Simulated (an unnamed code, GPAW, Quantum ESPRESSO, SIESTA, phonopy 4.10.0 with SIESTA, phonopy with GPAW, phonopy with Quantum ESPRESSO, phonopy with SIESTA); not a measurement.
# TlGeH3 (Pm-3m): frozen phonons in the unit cell, part 3 of 3

Aim: the zone-centre modes of TlGeH3 (Pm-3m) from the forces on displaced atoms, in more than one program.

Quantum ESPRESSO 7.5; DFT LDA, scalar-relativistic, plane waves, PseudoDojo norm-conserving pseudopotentials (first level; the others are named where they enter).

So far, highest optical zone-centre mode (no LO-TO term) (cm⁻¹): step 5 (force constants by phonopy, Quantum ESPRESSO LDA (own cell)) 584; step 8 (from forces to phonons, GPAW LDA (own cell)) 569.

The structure was built from a prototype and need not be the compound's stable phase.

## 11. From forces to phonons, SIESTA LDA SZP

Level of this step: DFT LDA, numerical atomic orbitals (SZP), PseudoDojo norm-conserving pseudopotentials converted to PSML (phonopy 4.10.0 with SIESTA).

Contents of phonons.py:

```python
import numpy as np
import phonopy

ph = phonopy.load('phonopy_disp.yaml', produce_fc=False, is_nac=False)
f = np.load('forces.npy')
ph.forces = f - f.mean(axis=1, keepdims=True)
ph.produce_force_constants()
ph.symmetrize_force_constants()
ph.run_qpoints([[0, 0, 0]])
print('THz', np.round(ph.qpoints.frequencies[0], 3))
ph.set_irreps([0, 0, 0], degeneracy_tolerance=0.05)
ph.show_irreps()
```

On the command line:

```console
> python phonons.py
```

Log:

```text
THz [-28.43  -28.43  -28.43    0.      0.      0.      2.994   2.994   2.994
  13.525  13.525  13.525  13.711  13.711  13.711]

-------------------------------
  Irreducible representations
-------------------------------
q-point: [0. 0. 0.]
Point group: m-3m
Point group at q-point: m-3m

Original rotation matrices:

     1         2         3         4         5         6
 --------  --------  --------  --------  --------  --------
  1  0  0  -1  0  0   0 -1  0   0  1  0  -1  0  0   1  0  0
  0  1  0   0 -1  0   1  0  0  -1  0  0   0 -1  0   0  1  0
  0  0  1   0  0 -1   0  0  1   0  0 -1   0  0  1   0  0 -1

     7         8         9        10        11        12
 --------  --------  --------  --------  --------  --------
[...]
13        14        15        16        17        18
 --------  --------  --------  --------  --------  --------
[...]
37        38        39        40        41        42
[...]
43        44        45        46        47        48
[...]
Transformation matrix:

 1.000  0.000  0.000
[...]
C2        sgd       C3        S6        C4        S4
[...]
C3        S6        C2        sgd       C3        S6
[...]
C4        S4        C3        S6        C4        S4
[...]
C3        S6        C2        sgd       C3        S6
 --------  --------  --------  --------  --------  --------
[...]
C2        sgd       C3        S6        C4        S4
 --------  --------  --------  --------  --------  --------
[...]
0  0 -1   0  0  1   0  0 -1   0  0  1   0  0 -1   0  0  1
  0 -1  0   0  1  0  -1  0  0   1  0  0   0  1  0   0 -1  0

Character table:

  1 ( -28.430): T1u
    ( 3,   0.0) ( 3, 180.0) ( 1,   0.0) ( 1, 180.0) ( 1, 180.0) ( 1,   0.0)
    ( 1,   0.0) ( 1, 180.0) ( 1, 180.0) ( 1,   0.0) ( 1, 180.0) ( 1,   0.0)
    ( 1, 180.0) ( 1,   0.0) ( 1, 180.0) ( 1,   0.0) ( 0,   0.0) ( 0,   0.0)
[...]
4 (  -0.000): T1u
[...]
7 (   2.994): T1u
[...]
10 (  13.525): T2u
[...]
13 (  13.711): T1u
[...]
( 0,   0.0) ( 0,   0.0) ( 1, 180.0) ( 1,   0.0) ( 0,   0.0) ( 0,   0.0)
    ( 1, 180.0) ( 1,   0.0) ( 0,   0.0) ( 0,   0.0) ( 1,   0.0) ( 1, 180.0)
```

Worked out from the results:

| Quantity | Value |
| --- | --- |
| highest optical zone-centre mode (no LO-TO term) | 457.4 cm⁻¹ |
| lowest optical zone-centre mode | -948.3 cm⁻¹ |

No LO-TO term; unit eigenvectors of the mass-weighted matrix. The modes at Γ (shares of kinetic energy by element, %) (negative means imaginary):

```
mode  frequency (cm⁻¹)  symmetry  Tl %  Ge %  H %
   1            -948.3       T1u     0     1   99
   2            -948.3       T1u     0     1   99
   3            -948.3       T1u     0     1   99
   4               0.0       T1u    73    26    1
   5               0.0       T1u    73    26    1
   6               0.0       T1u    73    26    1
   7              99.9       T1u    27    71    2
   8              99.9       T1u    27    71    2
   9              99.9       T1u    27    71    2
  10             451.1       T2u     0     0  100
  11             451.1       T2u     0     0  100
  12             451.1       T2u     0     0  100
  13             457.4       T1u     0     2   98
  14             457.4       T1u     0     2   98
  15             457.4       T1u     0     2   98
```

Displacements in mode 3 (-948.3 cm⁻¹), the largest set to 1:
```
Tl1  0.00  0.00  0.00
Ge2 -0.01  0.00  0.00
H3   0.01  0.00  0.00
H4   0.01  0.00  0.00
H5   1.00  0.00  0.00
```

Displacements in mode 12 (451.1 cm⁻¹), the largest set to 1:
```
Tl1  0.00  0.00  0.00
Ge2  0.00  0.00  0.00
H3  -1.00 -0.02  0.00
H4   1.00  0.00  0.02
H5   0.00  0.02 -0.02
```

The highest optical mode goes from 584 cm⁻¹ in the first level to 457 cm⁻¹ in the same cell.

## 12. The two compared: Quantum ESPRESSO LDA PseudoDojo 70 (own cell) and SIESTA LDA SZP

Worked out from the results:

| Quantity | Value |
| --- | --- |
| root-mean-square difference | 91.07 cm⁻¹ |
| largest difference | 133.2 cm⁻¹ |

Optical modes, paired by symmetry label. Frequencies side by side, by row:

```
q (reciprocal lattice)  mode  Quantum ESPRESSO LDA PseudoDojo 70 (own cell) (cm⁻¹)  SIESTA LDA SZP (cm⁻¹)
                 0 0 0     1                                                 -1015                 -948.3
                 0 0 0     2                                                 -1015                 -948.3
                 0 0 0     3                                                 -1015                 -948.3
                 0 0 0     7                                                 96.09                  99.87
                 0 0 0     8                                                 96.09                  99.87
                 0 0 0     9                                                 96.09                  99.87
                 0 0 0    10                                                 562.3                  457.4
                 0 0 0    11                                                 562.3                  457.4
                 0 0 0    12                                                 562.3                  457.4
                 0 0 0    13                                                 584.4                  451.1
                 0 0 0    14                                                 584.4                  451.1
                 0 0 0    15                                                 584.4                  451.1
```

The largest difference on the solved modes is 133.2 cm⁻¹, 13 % of the first level's largest frequency in size, on a mode that goes from 584 to 451 cm⁻¹.

## 13. All levels side by side

Results are set side by side.

Optical modes at the zone centre, no LO-TO term. Levels:

```
                                        level  volume (Å³/atom)  highest (cm⁻¹)  median (cm⁻¹)  lowest optical (cm⁻¹)  imaginary modes
Quantum ESPRESSO LDA PseudoDojo 70 (own cell)             11.77           584.4          329.2                  -1014                3
                      GPAW LDA 650 (own cell)              11.8           569.1          321.8                   -969                3
                               SIESTA LDA SZP             11.77           457.4          275.5                 -948.3                3
```

The highest mode spans 457.4 to 584.4 cm⁻¹ over the rows.

## 14. Outcome

- space group after relaxation: Pm-3m
- highest and lowest optical mode, Quantum ESPRESSO LDA PseudoDojo 70 (own cell): 584 and -1014 cm⁻¹
- highest and lowest optical mode, GPAW LDA 650 (own cell): 569 and -969 cm⁻¹
- highest and lowest optical mode, SIESTA LDA SZP: 457 and -948 cm⁻¹
- highest optical zone-centre mode (no LO-TO term) (first level): 584.4 cm⁻¹

**Reading.** With Quantum ESPRESSO LDA the optical modes of TlGeH3 at the zone centre run from 1015i to 584 cm⁻¹, so the structure is a saddle point at this level. In the first level's cell, SIESTA LDA SZP misses Quantum ESPRESSO LDA PseudoDojo 70 by 9.0 % of its largest frequency in size (root mean square). Each in its own relaxed cell, GPAW LDA 650 misses Quantum ESPRESSO LDA PseudoDojo 70 by 2.4 % of its largest frequency in size (root mean square). GPAW LDA 650 (own cell) and SIESTA LDA SZP stand 7.5 % apart by the same measure. Imaginary modes count as negative numbers here; near zero a small change of the force constants moves a frequency far, so these shares overstate differences in soft modes and another measure could rank the levels otherwise. The levels ran on unlike k meshes (10×10×10 and 8×8×8), which enters the differences in a metal. Every level has imaginary modes at the zone centre, so this structure is a saddle point. These are harmonic frequencies at zero temperature: anharmonic shifts and linewidths and thermal expansion are left out. Spin-orbit coupling is left out, which can matter for the heavy elements here. In a metal the frequencies hang on the k mesh and the smearing, most of all near Kohn anomalies. The unnamed code's run uses PAW files made for PBE under another functional. The structure is a hypothetical one, built on a prototype. The electrons are smeared by 0.1 eV in the forces, which acts like an electron temperature; in a metal or semimetal, modes can move by several per cent with it and with the k mesh.

Wall times in the study that this comes from, which may hold more runs than are used here (LDA, TlGeH3, 5 atoms), on shared hosts:

| program | run | k-mesh | cutoff | basis | supercell | hardware | wall time |
| --- | --- | --- | --- | --- | --- | --- | --- |
| unnamed code | SCF | 4×4×4 | 420 eV | – | – | 4 threads of Arm Neoverse V2 | 0.48 s |

[Host names and launcher messages were left out of these logs when they were recorded.]

[Logs are printed without paths, hosts, clocks, repeated set-up lines and the standing remarks that a program may print on its own settings, such as how far it seeks lower states.]

[Hosts, paths, dates, database ids (printed as entryN), source tags and the programs' standing remarks are cut or masked in the printed files.]
